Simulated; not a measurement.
# Structural relaxation of random alloy of the zinc-blende GaP-GaAs line, x = 0.75 (64 atoms), part 2 of 2

Aim: bring random alloy of the zinc-blende GaP-GaAs line, x = 0.75 (64 atoms) to a nearby minimum of the energy and see what moves.

Kohn-Sham DFT, PBE, PAW (set soft_2), plane waves.

The cell: 32 Ga, 24 As and 8 P. The host structure and its lattice constant were typed by rule, without a check against the phase diagram. Only the Γ point is sampled in the main run, in a cell whose shortest periodic width is 11 Å.

So far. Step 3 (Cell and atoms relaxed): The relaxation changed the energy by -12.9 meV/atom, and atoms moved by 0.058 Å r.m.s., 0.14 Å at most. Step 6 (K-mesh 2×2×2): Forces differ from those of the single point at the relaxed geometry by 10 meV/Å r.m.s.; the energy by -89 meV/atom, the pressure by -0.17 GPa and the gap by +0.015 eV. It took 8.4 min and 8 cycles; the reference's time can't be set against it, since the two runs asked for unlike analyses.

## Step 7: Functional HSE06

HSE06 mixes in a quarter of exact exchange at short range, which counters self-interaction, at a higher cost.

This step: Kohn-Sham DFT, HSE06, PAW (set soft_2), plane waves.

input.yaml

```yaml
crystal:
  lattice:
    - [11.37643, -0.00057, -7.0e-05]
    - [-0.00057, 11.37515, 8.0e-05]
    - [-7.0e-05, 8.0e-05, 11.37525]
  atoms:
    [... the 64 atom lines of step 5 ...]
kpoints:
  mp_grid: { grid: [1, 1, 1] }
hamiltonian:
  xc: hse06
scf:
  occupations: { method: fermi_dirac, width: 0.025 }
output:
  forces: true
  stress: true
  populations: true
  dos:
    method: { smearing: { sigma: 0.08 } }
    de: 0.05
    projected: { site_lists: { As: [As], Ga: [Ga], P: [P] } }
  eigenvalues: true
```

Run with:

```bash
$ dft run input.yaml --threads 4 --pin off --max-ram 8192MiB --backend cpu --events-out ev --progress --plain --runs-dir out
```

Elapsed: 17 min, on 4 threads of Intel Xeon at 2.50GHz (Skylake/Cascade Lake), shared host; peak memory 5.2 GiB.

The program notes that the exchange threshold is loose for the stress and the SCF threshold is loose for the stress.

Geometry and reference: those of the single point at the relaxed geometry.

Forces differ from those of the single point at the relaxed geometry by 13 meV/Å r.m.s.; the pressure by -2.1 GPa and the gap by +0.94 eV. It took 17 min and 23 cycles; the reference's time can't be set against it, since the two runs asked for unlike analyses.

The run gave:

```
free energy                                      : -243717.7251 eV
free energy per atom                             : -3808.0895 eV/atom
SCF cycles                                       : 23
pressure                                         : -2.057 GPa
r.m.s. force component                           : 0.01331 eV/Å
longest force                                    : 0.04389 eV/Å
Fermi energy                                     : 7.688 eV
gap (highest filled to lowest empty level) : 1.378 eV
spilling of the projection                       : 0.001661
```

Löwdin charges by element (they lack the spilled electrons, 0.021 e an atom on average):

```tsv
element	coordination	atoms	mean charge (e)	spread	least	most
As	all	24	-0.0853	0.0013	-0.0885	-0.0826
Ga	all	32	0.124	0.0056	0.113	0.136
P	all	8	-0.0722	0.0016	-0.075	-0.0701
```

Density of states as counts of states in windows of 1 eV (from the Fermi level), total and the larger projections:

```tsv
from (eV)	to (eV)	total	As p	Ga p	Ga s	P p	As s
-14	-13	12.0	0.4	2.5	2.6	0.1	5.1
-13	-12	32.0	0.7	6.8	4.8	0.2	14.7
-12	-11	18.0	0.0	4.9	0.0	0.0	9.1
-11	-9	0.0	0.0	0.0	0.0	0.0	0.0
-9	-8	0.1	0.0	0.0	0.1	0.0	0.0
-8	-7	25.9	8.4	1.6	12.2	3.3	0.2
-7	-6	24.0	7.6	2.3	8.4	2.8	1.9
-6	-5	0.4	0.1	0.0	0.1	0.1	0.1
-5	-4	56.7	23.0	16.7	4.6	9.4	1.8
-4	-3	14.9	7.3	5.2	0.1	2.2	0.0
-3	-2	32.7	15.6	9.2	0.0	7.5	0.0
-2	-1	31.3	19.8	8.1	0.0	3.1	0.0
-1	0	6.0	4.2	0.8	0.0	0.9	0.0
0	1	2.3	0.0	0.1	1.3	0.0	0.6
1	2	21.6	2.7	6.7	5.4	1.0	2.6
2	3	33.7	5.7	12.8	7.8	2.0	2.2
3	4	18.3	2.8	8.0	1.9	0.9	1.5
4	5	40.0	9.6	14.9	4.5	3.6	0.1
```

Between -26 and -14 eV lie 322 more states.

The stored curve holds about 576 of the 816 electrons; the rest, give or take the few that broadening carries across the Fermi level, lie in deeper levels below its range.

The levels nearest the highest filled one (over half full), pooled over k-points and spins:

```tsv
level less the highest filled one (eV)	occupation
-1.11	2
-1.06	2
-1.06	2
-0.0229	2
-0.0102	2
0	2
1.38	0
1.77	0
1.78	0
1.79	0
1.80	0
2.16	0
```

## Step 8: Functional r2SCAN (500 eV)

The meta-GGA r2SCAN uses the kinetic energy density as well as the density and its gradient. Besides, the cutoff goes from 420 to 500 eV.

This step: Kohn-Sham DFT, r2SCAN, PAW (set soft_2), plane waves.

Edit input.yaml of step 7 so:

```diff
@@ -10,3 +10,3 @@
 hamiltonian:
-  xc: hse06
+  xc: r2scan
 scf:
```

Elapsed: 2.1 min, on 4 threads; peak memory 4.7 GiB; 7.5 min of CPU time.

Geometry and reference: those of the single point at the relaxed geometry.

Forces differ from those of the single point at the relaxed geometry by 15 meV/Å r.m.s.; the pressure by -2.6 GPa and the gap by +0.49 eV. It took 2.1 min and 9 cycles; the reference's time can't be set against it, since the two runs asked for unlike analyses.

## Step 9: Functional PBEsol

PBEsol restores the gradient expansion of exchange for slowly varying densities and usually gives shorter bonds in solids than PBE.

This step: Kohn-Sham DFT, PBEsol, PAW (set soft_2), plane waves.

Edit input.yaml of step 8 so:

```diff
@@ -10,3 +10,3 @@
 hamiltonian:
-  xc: r2scan
+  xc: pbesol
 scf:
```

Elapsed: 47 s, on 4 threads; peak memory 2.2 GiB; 2.7 min of CPU time.

Geometry and reference: those of the single point at the relaxed geometry.

Forces differ from those of the single point at the relaxed geometry by 7.7 meV/Å r.m.s.; the pressure by -2.8 GPa and the gap by -0.074 eV.

## Step 10: The ladder side by side

Differences are against the single point at the relaxed geometry (Kohn-Sham DFT, PBE, PAW (set soft_2), plane waves), whose r.m.s. force component is 6.7e-4 eV/Å. Energies are set beside the reference only for runs with its functional, potentials and electron count. Times are for 4 threads of Intel Xeon at 2.50GHz (Skylake/Cascade Lake), shared host. The reference's time includes grids, which some other runs skip.

```tsv
run	Δ force, r.m.s. (meV/Å)	Δ energy (meV/atom)	Δ pressure (GPa)	Δ gap (eV)	cycles	time	host memory (GiB)
reference	-	-	-	-	9	56 s	2.2
k-mesh 2×2×2	10.0	-89.3	-0.166	0.015	8	8.4 min	6.4
functional HSE06	13.4	-	-2.05	0.937	23	17 min	5.2
functional r2SCAN (500 eV)	15.0	-	-2.63	0.486	9	2.1 min	4.7
functional PBEsol	7.70	-	-2.84	-0.0737	8	47 s	2.2
```

## Step 11: Results

```yaml
energy_change_in_the_relaxation: -12.9 meV/atom
r_m_s_displacement: 0.058 Å
largest_displacement: 0.143 Å
free_energy_per_atom: -3807.2949 eV/atom
density: 4.825 g/cm³
pressure: -0.00234 GPa
r_m_s_force_component: 0.00067 eV/Å
spacing_of_highest_filled_and_lowest_empty_level: 0.4408 eV
wall_time_of_the_7_dft_runs: 32 min
```

**Reading.** Relaxation lowers the energy by 12.9 meV/atom and moves atoms by 0.058 Å r.m.s.; the r.m.s. force component goes from 0.30 to 6.7e-4 eV/Å. Displacements are taken in the final cell, so they leave out its strain. By the final cutoffs no bond was broken or made. The cell shrank by 0.1 % in volume. First to last step the energy falls by 0.825 eV, across changes of basis; the largest move, 0.14 Å, is that of Ga49. The Ga-P bonds change most in mean length: from 2.462 Å (spread 0.029) to 2.415 Å (spread 0.010). With the cutoffs above, all As atoms have 4, all Ga atoms have 4 and all P atoms have 4 bonded neighbours. Between filled and empty levels lie 0.441 eV (at Γ alone); a semilocal functional tends to put such gaps too low.

Among the changes of functional, dispersion, potentials or spin set against this reference, functional r2SCAN (500 eV) moves the forces most, by 15 meV/Å r.m.s. The gap changes by +0.94 eV with HSE06.

[Logs are printed without paths, hosts, clocks, repeated set-up lines and the standing remarks that a program may print on its own settings, such as how far it seeks lower states.]

[Hosts, paths, dates, database ids (printed as entryN), source tags and the programs' standing remarks are cut or masked in the printed files.]
